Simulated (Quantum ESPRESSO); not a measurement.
# Ga K-edge XANES of LaGaO3 (Pm-3m)

Aim: the near-edge shape at the Ga K edge of LaGaO3 (Pm-3m), and what the core hole does to it.

Calculated with Quantum ESPRESSO 7.5; X-ray absorption near-edge structure, plane-wave PAW LDA, one-electron final states by a Lanczos continued fraction, without spin-orbit coupling.

## 1. Starting point

Symmetry: Pm-3m, No. 221, cubic system. The conventional cell has a = 3.913 Å, b = 3.913 Å, c = 3.913 Å, α = 90.00°, β = 90.00°, γ = 90.00°. La has 12 O at 2.77 Å nearest. Ga has 6 O at 1.96 Å nearest. Nearest to O lie 2 Ga at 1.96 Å and 4 La at 2.77 Å. Farther neighbours and most contacts between anions are not listed.

## 2. Ground state of the crystal

A plain self-consistent run shows whether there is a gap, which decides the set-up of the core-hole run.

The PAW data sets are made with ld1.x, with reconstruction data.

Contents of scf.in:

```
&control
   calculation='scf', prefix='x', pseudo_dir='../pp', outdir='tmp', tprnfor=.true.
/
&system
   ibrav=0, nat=5, ntyp=3, nbnd=26
   ecutwfc=75, ecutrho=560
   occupations='smearing', smearing='mv', degauss=0.015
/
&electrons
   conv_thr=5.0e-08, electron_maxstep=120
   mixing_beta=0.5
/
ATOMIC_SPECIES
La 1.0 La.lda-spfn-kjpaw.UPF
Ga3 1.0 Ga.lda-dnl-kjpaw.UPF
O 1.0 O.lda-n-kjpaw.UPF
CELL_PARAMETERS angstrom
  3.91345600 0.00000000 0.00000000
  0.00000000 3.91345600 0.00000000
  0.00000000 0.00000000 3.91345600
ATOMIC_POSITIONS crystal
La   0.50000000 0.50000000 0.50000000
Ga3  0.00000000 0.00000000 0.00000000
O    0.50000000 0.00000000 0.00000000
O    0.00000000 0.00000000 0.50000000
O    0.00000000 0.50000000 0.00000000
K_POINTS automatic
7 7 7 0 0 0
```

Run with:

```sh
$ OMP_NUM_THREADS=1 mpirun --oversubscribe --bind-to none -np 4 pw.x -nk 4 -in scf.in > scf.out
```

The log of the run:

```text
     [... banner and references ...]
using ibrav=0 with symmetry is DISCOURAGED, use correct ibrav instead

     G-vector sticks info
     --------------------

     Using Slab Decomposition

     bravais-lattice index     =            0
     lattice parameter (alat)  =       7.3954  a.u.
     unit-cell volume          =     404.4622 (a.u.)^3
     number of atoms/cell      =            5
     number of atomic types    =            3
     number of electrons       =        42.00
     number of Kohn-Sham states=           26
     kinetic-energy cutoff     =      75.0000  Ry
     charge density cutoff     =     560.0000  Ry
     scf convergence threshold =      5.0E-08
     mixing beta               =       0.5000
     number of iterations used =            8  plain     mixing
     Exchange-correlation= SLA  PZ   NOGX NOGC
                           (   1   1   0   0   0   0   0)

     celldm(1)=   7.395360  celldm(2)=   0.000000  celldm(3)=   0.000000
     celldm(4)=   0.000000  celldm(5)=   0.000000  celldm(6)=   0.000000

     crystal axes: (cart. coord. in units of alat)
               a(1) = (   1.000000   0.000000   0.000000 )
               a(2) = (   0.000000   1.000000   0.000000 )
               a(3) = (   0.000000   0.000000   1.000000 )

     reciprocal axes: (cart. coord. in units 2 pi/alat)
               b(1) = (  1.000000  0.000000  0.000000 )
               b(2) = (  0.000000  1.000000  0.000000 )
               b(3) = (  0.000000  0.000000  1.000000 )

     PseudoPot. #1 for La:     Pseudo is Projector augmented-wave + core cor, Zval = 11.0

     PseudoPot. #2 for Ga:     Pseudo is Projector augmented-wave + core cor, Zval = 13.0

     ../pp/O.lda-n-kjpaw.UPF
     Pseudo is Projector augmented-wave + core cor, Zval =  6.0
     Shape of augmentation charge: PSQ
     Using radial grid of 1095 points,  4 beta functions with:
                l(1) =   0
                l(2) =   0
                l(3) =   1
                l(4) =   1
     Q(r) pseudized with 0 coefficients

     atomic species   valence    mass     pseudopotential
     La               11.00     1.00000     La( 1.00)
     Ga3              13.00     1.00000     Ga( 1.00)
     O                 6.00     1.00000     O ( 1.00)

     48 Sym. Ops., with inversion, found

   Cartesian axes

     site n.     atom                  positions (alat units)
         1        La     tau(   1) = (   0.5000000   0.5000000   0.5000000  )
         2        Ga3    tau(   2) = (   0.0000000   0.0000000   0.0000000  )
         3        O      tau(   3) = (   0.5000000   0.0000000   0.0000000  )
         4        O      tau(   4) = (   0.0000000   0.0000000   0.5000000  )
         5        O      tau(   5) = (   0.0000000   0.5000000   0.0000000  )

     number of k points=    20  Marzari-Vanderbilt smearing, width (Ry)=  0.0150
                       cart. coord. in units 2pi/alat
        k(    1) = (   0.0000000   0.0000000   0.0000000), wk =   0.0058309
        k(    2) = (   0.0000000   0.0000000   0.1428571), wk =   0.0349854
        k(    3) = (   0.0000000   0.0000000   0.2857143), wk =   0.0349854
        k(    4) = (   0.0000000   0.0000000   0.4285714), wk =   0.0349854
        k(    5) = (   0.0000000   0.1428571   0.1428571), wk =   0.0699708
[...]
k(   18) = (   0.2857143   0.2857143   0.4285714), wk =   0.1399417
        k(   19) = (   0.2857143   0.4285714   0.4285714), wk =   0.1399417
        k(   20) = (   0.4285714   0.4285714   0.4285714), wk =   0.0466472

     Dense  grid:    90447 G-vectors     FFT dimensions: (  60,  60,  60)

     Smooth grid:    35513 G-vectors     FFT dimensions: (  45,  45,  45)

     Initial potential from superposition of free atoms

     starting charge      41.9712, renormalised to      42.0000
     Starting wfcs are   41 randomized atomic wfcs
     Checking if some PAW data can be deallocated...

[...]
estimated scf accuracy    <       0.39194237 Ry

     iteration #  3     ecut=    75.00 Ry     beta= 0.50
     Davidson diagonalization with overlap
     ethr =  9.33E-04,  avg # of iterations =  2.1

     total energy              =    -840.42038842 Ry
     estimated scf accuracy    <       0.05450473 Ry

     iteration #  4     ecut=    75.00 Ry     beta= 0.50
     Davidson diagonalization with overlap
     ethr =  1.30E-04,  avg # of iterations =  5.3

     total energy              =    -840.46814206 Ry
     estimated scf accuracy    <       0.07287935 Ry

     iteration #  5     ecut=    75.00 Ry     beta= 0.50
     Davidson diagonalization with overlap
     ethr =  1.30E-04,  avg # of iterations =  1.6

     total energy              =    -840.46008125 Ry
     estimated scf accuracy    <       0.02499543 Ry

[...]
c_bands:  1 eigenvalues not converged
[...]
c_bands:  1 eigenvalues not converged
[...]
c_bands:  1 eigenvalues not converged
[...]
total energy              =    -840.47294841 Ry
[...]
iteration # 18     ecut=    75.00 Ry     beta= 0.50
     Davidson diagonalization with overlap
     ethr =  2.22E-10,  avg # of iterations =  1.1

     total energy              =    -840.47294835 Ry
     estimated scf accuracy    <       0.00000009 Ry

     iteration # 19     ecut=    75.00 Ry     beta= 0.50
     Davidson diagonalization with overlap
     ethr =  2.19E-10,  avg # of iterations =  6.5

     total energy              =    -840.47294840 Ry
     estimated scf accuracy    <       0.00000006 Ry

     iteration # 20     ecut=    75.00 Ry     beta= 0.50
     Davidson diagonalization with overlap
     ethr =  1.36E-10,  avg # of iterations =  1.4

     End of self-consistent calculation

          k = 0.0000 0.0000 0.0000 (  4385 PWs)   bands (ev):

   -19.7782  -6.7311  -5.3108  -5.3108  -3.2622  -3.2622  -3.2622  -1.4543
    -1.4543  -1.4543  -0.4246  -0.4246   6.5147   6.5147   6.5147   9.6775
     9.6775   9.6775  10.7025  10.7025  10.7025  14.2341  14.2341  14.2842
    15.0770  15.2716

          k = 0.0000 0.0000 0.1429 (  4449 PWs)   bands (ev):

   -19.7672  -6.7658  -5.3820  -5.3028  -3.2450  -3.2450  -3.0970  -1.4540
    -1.4534  -1.4534  -0.6156  -0.4221   6.4965   6.4965   6.6023   9.4211
[...]
15.0576  15.2423

          k = 0.0000 0.0000 0.2857 (  4432 PWs)   bands (ev):

[...]
15.1898  15.1908

          k = 0.0000 0.0000 0.4286 (  4428 PWs)   bands (ev):

[...]
15.1633  15.1633

          k = 0.0000 0.1429 0.1429 (  4435 PWs)   bands (ev):

[...]
15.1803  15.2357

[...]
k = 0.2857 0.2857 0.4286 (  4437 PWs)   bands (ev):

[...]
15.0660  15.1801

          k = 0.2857 0.4286 0.4286 (  4463 PWs)   bands (ev):

[...]
15.0872  15.2259

          k = 0.4286 0.4286 0.4286 (  4446 PWs)   bands (ev):

   -19.6315  -5.5611  -5.3496  -5.3496  -3.6832  -3.6832  -3.5105  -1.7688
    -1.7688  -1.4540  -1.4419  -1.4419   2.8740   8.6819   8.8554   8.8554
    10.5324  10.5324  10.8609  10.8609  10.8837  14.9605  14.9605  14.9756
    15.1236  15.2988

     the Fermi energy is    12.4448 ev

!    total energy              =    -840.47294837 Ry
     total all-electron energy =    -21306.077037 Ry
     estimated scf accuracy    <       0.00000004 Ry
     smearing contrib. (-TS)   =       0.00000000 Ry
     internal energy E=F+TS    =    -840.47294837 Ry

     The total energy is F=E-TS. E is the sum of the following terms:
     one-electron contribution =    -111.56727656 Ry
     hartree contribution      =      94.94656352 Ry
     xc contribution           =    -137.17283459 Ry
     ewald contribution        =    -237.98673365 Ry
     one-center paw contrib.   =    -448.69266710 Ry

     convergence has been achieved in  20 iterations

     Forces acting on atoms (cartesian axes, Ry/au):

     atom    1 type  1   force =     0.00000000    0.00000000    0.00000000
     atom    2 type  2   force =     0.00000000    0.00000000    0.00000000
     atom    3 type  3   force =     0.00000000    0.00000000    0.00000000
     atom    4 type  3   force =     0.00000000    0.00000000    0.00000000
     atom    5 type  3   force =     0.00000000    0.00000000    0.00000000

     Total force =     0.000000     Total SCF correction =     0.000000

     XML data file, charge density, pseudopotentials, collected wavefunctions

=------------------------------------------------------------------------------=
   JOB DONE.
=------------------------------------------------------------------------------=
```

It took 29 s on 4 MPI ranks of Intel Xeon 6975P-C (Granite Rapids), shared host; peak memory 0.33 GiB; 1.9 min of CPU time.

Absorbing atoms carry a label of their own (element plus a letter or digit), as the spectrum program needs them as separate species.

The mesh shows a gap of 3.34 eV, so the hole is first treated in a charged cell, without the excited electron.

## 3. Spectrum without a core hole, Ga atom 2

This cheap baseline ignores the attraction of the hole: it shows the absorber's empty states as they are in the ground state.

The absorber has 6 O at 1.96 Å (octahedral, site symmetry m-3m).

Contents of xspectra.in:

```
&input_xspectra
   calculation='xanes_dipole', edge='K'
   prefix='x', outdir='tmp', xiabs=2, xe0=12.5638
   xonly_plot=.false., x_save_file='xanes.sav'
   xniter=3000, xcheck_conv=20, xerror=0.005
   xcoordcrys=.false., xepsilon(1)=1, xepsilon(2)=0, xepsilon(3)=0
/
&plot
   xnepoint=413, xemin=-10, xemax=45, terminator=.true., cut_occ_states=.true.
   xgamma=0.4
/
&pseudos
   filecore='../Ga.wfc'
/
&cut_occ
   cut_desmooth=0.1, cut_stepl=0.05, cut_stepu=0.05, cut_ierror=1e-5
/
5 5 5 0 0 0
```

Run with:

```sh
$ OMP_NUM_THREADS=1 mpirun --oversubscribe --bind-to none -np 4 xspectra.x -nk 4 -in xspectra.in > xspectra.out
```

The log of the run:

```text
     [... banner and references ...]
Reading input_file

     calculation: xanes_dipole

     xepsilon  [cartesian coordinates]:   1.000000   0.000000   0.000000

     xonly_plot: FALSE
        => complete calculation: Lanczos + spectrum plot

     filecore (core-wavefunction file): ../Ga.wfc

     main plot parameters:
        cut_occ_states: TRUE
        gamma_mode:  constant
        -> using xgamma [eV]:  0.40
        xemin [eV]: -10.00
        xemax [eV]:  45.00
        xnepoint:  413
        xe0 [eV]:  12.563800 (energy zero read in input file)

[...]
x_save_file name:
     ->  xanes.sav
     x_save_file version:  2

     ... End STEP 1 ...

     ... Begin STEP 2 ...

     The spectrum is calculated using the following parameters:
        xe0 [eV]:   12.5638
        the occupied states are elimintate from the spectrum
        xemin [eV]: -10.00
        xemax [eV]:  45.00
        xnepoint:  413
        constant broadening parameter [eV]:    0.400
        Core level energy [eV]: -0.1037E+05
         (from electron binding energy of neutral atoms in X-ray data booklet)

     Cross-section successfully written in xanes.dat

     ... End STEP 2 ...

                                END JOB XSpectra
```

Run time: 25 s. Hardware: 4 MPI ranks; peak memory 0.28 GiB; 99 s of CPU time.

The core hole lives too briefly for so narrow a line (tabulated full width 1.8 eV). The run keeps xgamma small, and the tables are broadened afterwards: Lorentzian half width 0.91 eV up to 4 eV, rising linearly to 1.75 eV at 25 eV (not a setting of the program: the run's 0.4 eV curve was folded afterwards with a further Lorentzian).

The Ga K spectrum, Ga atom 2, no core hole (energy from the lowest empty level; intensity scaled to a mean of 1 over the first 20 eV; folded afterwards to Lorentzian half width 0.91 eV up to 4 eV, rising linearly to 1.75 eV at 25 eV; the points at xe0, where the cut of filled states can leave a spike, are interpolated):

```csv
E (eV),intensity
-2.0,0.07
-1.4,0.07
-0.8,0.09
-0.2,0.10
0.4,0.12
1.0,0.16
1.6,0.20
2.2,0.25
2.8,0.30
3.4,0.36
4.0,0.41
4.6,0.45
5.2,0.51
5.8,0.58
6.4,0.70
7.0,0.94
7.6,1.35
8.2,1.88
8.8,2.23
9.4,2.24
10.0,2.19
10.6,2.15
11.2,1.93
11.8,1.61
12.4,1.31
13.0,1.10
13.6,0.99
14.2,0.92
14.8,0.87
15.4,0.86
16.0,0.87
16.6,0.88
17.2,0.93
17.8,0.98
18.4,0.99
19.0,0.95
19.6,0.92
20.2,0.89
20.8,0.87
21.4,0.87
22.0,0.90
22.6,0.94
23.2,0.99
23.8,1.01
24.4,0.97
25.0,0.91
25.6,0.85
26.2,0.82
26.8,0.77
27.4,0.73
28.0,0.70
28.6,0.69
29.2,0.67
29.8,0.66
30.4,0.64
31.0,0.64
31.6,0.65
```

Main maxima below 30 eV (height): 9.0 eV (2.27), 18.2 eV (0.99) and 23.7 eV (1.01). A K edge sees empty p states on the absorber.

## 4. Supercell without a hole, the energy reference

The photon energy needs a difference of total energies, so the cell and mesh of the coming hole run are first run without a hole.

Contents of scf.in:

```
&control
   calculation='scf', prefix='x', pseudo_dir='../pp', outdir='tmp', tprnfor=.true.
/
&system
   ibrav=0, nat=10, ntyp=3, nbnd=46
   ecutwfc=75, ecutrho=560
   occupations='fixed'
/
&electrons
   conv_thr=1.0e-07, electron_maxstep=120
   mixing_beta=0.5
/
ATOMIC_SPECIES
La 1.0 La.lda-spfn-kjpaw.UPF
Ga 1.0 Ga.lda-dnl-kjpaw.UPF
O 1.0 O.lda-n-kjpaw.UPF
CELL_PARAMETERS angstrom
  3.91345600 0.00000000 3.91345600
  0.00000000 3.91345600 3.91345600
  -3.91345600 0.00000000 3.91345600
ATOMIC_POSITIONS crystal
La   0.25000000 0.50000000 0.75000000
La   0.75000000 0.50000000 0.25000000
Ga   0.00000000 0.00000000 0.00000000
Ga   0.50000000 0.00000000 0.50000000
O    0.25000000 0.00000000 0.75000000
O    0.75000000 0.00000000 0.25000000
O    0.25000000 0.00000000 0.25000000
O    0.75000000 0.00000000 0.75000000
O    0.75000000 0.50000000 0.75000000
O    0.25000000 0.50000000 0.25000000
K_POINTS automatic
5 5 5 0 0 0
```

Run with:

```sh
$ OMP_NUM_THREADS=1 mpirun --oversubscribe --bind-to none -np 4 pw.x -nk 4 -in scf.in > scf.out
```

The log of the run:

```text
     [... banner and references ...]
[banner, memory and clock lines left out]
Found identity + ( -0.5000  0.0000  0.5000) symmetry
     This is a supercell, fractional translations are disabled
     using ibrav=0 with symmetry is DISCOURAGED, use correct ibrav instead

     G-vector sticks info

     bravais-lattice index     =            0
     lattice parameter (alat)  =      10.4586  a.u.
     unit-cell volume          =     808.9245 (a.u.)^3
     number of atoms/cell      =           10
[...]
atom    2 type  1   force =    -0.00000000    0.00000000   -0.00000000
     atom    3 type  2   force =    -0.00000000    0.00000000   -0.00000000
[...]
atom    9 type  3   force =     0.00000000    0.00000247    0.00000000
     atom   10 type  3   force =     0.00000000   -0.00000247    0.00000000

     Total force =     0.000006     Total SCF correction =     0.000019
     SCF correction compared to forces is large: reduce conv_thr to get better values

     XML data file, charge density, pseudopotentials, collected wavefunctions
[key lines of the parts left out:]
!    total energy              =   -1680.94589185 Ry
convergence has been achieved in  32 iterations
```

Wall time 1.7 min (4 MPI ranks); peak memory 0.61 GiB; 6.7 min of CPU time.

Reference energy: -579767.892 eV with the cores included.

## 5. The atom with a core hole

The final state has one core electron fewer, so a PAW data set is made for an atom with that hole.

Contents of Ga.lda-dnl-kjpaw-1sch.ld1.in:

```
&input
   title='Ga', zed=31., rel=1, iswitch=3, dft='PZ',
   config='1s1 2s2 2p6 3s2 3p6 4s2 4p2 3d10'
/
&inputp
   file_pseudopw='Ga.lda-dnl-kjpaw-1sch.UPF', author='',
   lpaw=.true.,
   pseudotype=3,
   lloc=-1,
   rcloc=1.9,
   which_augfun='PSQ',
   rmatch_augfun_nc=.true.,
   nlcc=.true.,
   new_core_ps=.true.,
   rcore=1.1,
   tm=.true.,
   zval=14,
   lgipaw_reconstruction=.true., use_paw_as_gipaw=.true.
/
6
4S  1  0  2.00  0.00  1.17  2.20  0.0
4S  1  0  0.00  6.10  1.17  2.20  0.0
4P  2  1  2.00  0.00  1.17  2.20  0.0
4P  2  1  0.00  6.30  1.17  2.20  0.0
3D  3  2  10.00  0.00  1.17  1.70  0.0
3D  3  2  0.00  -1.30  1.17  1.70  0.0
```

Run with:

```sh
$ ld1.x < Ga.lda-dnl-kjpaw-1sch.ld1.in > Ga.lda-dnl-kjpaw-1sch.ld1.out
```

The log of the run:

```text
     [... banner and references ...]
PAW data will be used for GIPAW calculation
     --------------------------- All-electron run ----------------------------

     Ga
     scalar relativistic calculation

     atomic number is 31.00
     dft =PZ   lsd =0 sic =0 latt =0  beta=0.20 tr2=1.0E-14
     Exchange-correlation= PZ
                           (   1   1   0   0   0   0   0)
     mesh =1205 r(mesh) = 101.09016 a.u. xmin = -7.00 dx = 0.01250
     1 Ry =  13.60569312 eV, c = 137.03599908

     n l     nl                  e(Ry)          e(Ha)          e(eV)
     1 0     1S 1( 1.00)      -777.2337      -388.6169    -10574.8037
     2 0     2S 1( 2.00)       -98.5362       -49.2681     -1340.6535
     2 1     2P 1( 6.00)       -87.8098       -43.9049     -1194.7139
[...]
3 2     3D 1(10.00)        -2.2079        -1.1040       -30.0403

     final scf error:  5.5E-15 reached in  30 iterations

     Etot =   -3118.764040 Ry,   -1559.382020 Ha,  -42432.946456 eV

     Ekin =    3161.651239 Ry,    1580.825619 Ha,   43016.456518 eV
     Encl =   -7711.867485 Ry,   -3855.933743 Ha, -104925.302408 eV
     Eh   =    1560.022266 Ry,     780.011133 Ha,   21225.184216 eV
     Exc  =    -128.570060 Ry,     -64.285030 Ha,   -1749.284781 eV

     normalization and overlap integrals

     s(1S/1S) =  1.000000  <r> =   0.0482  <r2> =    0.0031  r(max) =   0.0315
     s(1S/2S) = -0.004798
     s(1S/3S) = -0.001808
     s(1S/4S) = -0.000517
     s(2S/2S) =  1.000000  <r> =   0.2132  <r2> =    0.0536  r(max) =   0.1788
[...]
s(2P/2P) =  1.000000  <r> =   0.1845  <r2> =    0.0417  r(max) =   0.1410
     s(2P/3P) = -0.000877
     s(2P/4P) = -0.000182
     s(3S/3S) =  1.000000  <r> =   0.6331  <r2> =    0.4627  r(max) =   0.5507
[...]
Encl =   -7711.867485 Ry,   -3855.933743 Ha, -104925.302408 eV
     Eh   =    1560.022266 Ry,     780.011133 Ha,   21225.184216 eV
     Exc  =    -128.570060 Ry,     -64.285030 Ha,   -1749.284781 eV

     normalization and overlap integrals

[...]
s(2S/4S) = -0.000301
     s(2P/2P) =  1.000000  <r> =   0.1845  <r2> =    0.0417  r(max) =   0.1410
     s(2P/3P) = -0.000877
     s(2P/4P) = -0.000182
     s(3S/3S) =  1.000000  <r> =   0.6331  <r2> =    0.4627  r(max) =   0.5507
     s(3S/4S) = -0.000178
     s(3P/3P) =  1.000000  <r> =   0.6493  <r2> =    0.4967  r(max) =   0.5439
     s(3P/4P) = -0.000115
     s(4S/4S) =  1.000000  <r> =   2.1327  <r2> =    5.2672  r(max) =   1.7612
     s(4P/4P) =  1.000000  <r> =   2.8738  <r2> =    9.8630  r(max) =   2.2056
     s(3D/3D) =  1.000000  <r> =   0.7343  <r2> =    0.6926  r(max) =   0.4983

     ------------------------ End of All-electron run ------------------------

     ---------------------- Testing the pseudopotential ----------------------

     Ga
     scalar relativistic calculation

     atomic number is 31.00   valence charge is 14.00
     dft = SLA  PZ   NOGX NOGC   lsd =0 sic =0 latt =0  beta=0.20 tr2=1.0E-14
     mesh =1205 r(mesh) = 101.09016 xmin = -7.00 dx = 0.01250

     n l     nl             e AE (Ry)        e PS (Ry)    De AE-PS (Ry)
     1 0     4S   1( 2.00)       -0.85849       -0.85850        0.00000
     2 1     4P   1( 2.00)       -0.30056       -0.30056        0.00000
     3 2     3D   1(10.00)       -2.20792       -2.20792        0.00000

     eps = 8.9E-15  iter =  3

     Etot =   -3118.764040 Ry,   -1559.382020 Ha,  -42432.946456 eV
     Etotps =  -285.386256 Ry,    -142.693128 Ha,   -3882.877821 eV

     Ekin =     316.443829 Ry,     158.221914 Ha,    4305.437627 eV
     Encl =    -644.261157 Ry,    -322.130579 Ha,   -8765.619598 eV
     Ehrt =     171.001131 Ry,      85.500565 Ha,    2326.588905 eV
     Ecxc =    -128.570058 Ry,     -64.285029 Ha,   -1749.284756 eV
     (Ecc =     -13.476066 Ry,      -6.738033 Ha,    -183.351216 eV)

     ---------------------- End of pseudopotential test ----------------------
```

Run time: 0.8 s. Hardware: 1 MPI rank; peak memory 0.12 GiB.

Removing the core electron and adding it to the valence shell costs the free atom 10387.6 eV.

(Continued in part 2 of 3.)

[Banner, clock and machine lines of the logs are left out without a mark of their own.]

[Logs are printed without paths, hosts, clocks, repeated set-up lines and the standing remarks that a program may print on its own settings, such as how far it seeks lower states.]

[Hosts, paths, dates, database ids (printed as entryN), source tags and the programs' standing remarks are cut or masked in the printed files.]

[Lists of maxima count a maximum above −3 eV only where it reaches 4 % of the highest in the window and stands out from its surroundings by 2 % of it (1.5 % where it reaches 55 %); shoulders and weaker maxima are passed over, and of the rest the first, up to two pre-edge ones and the few strongest are named.]
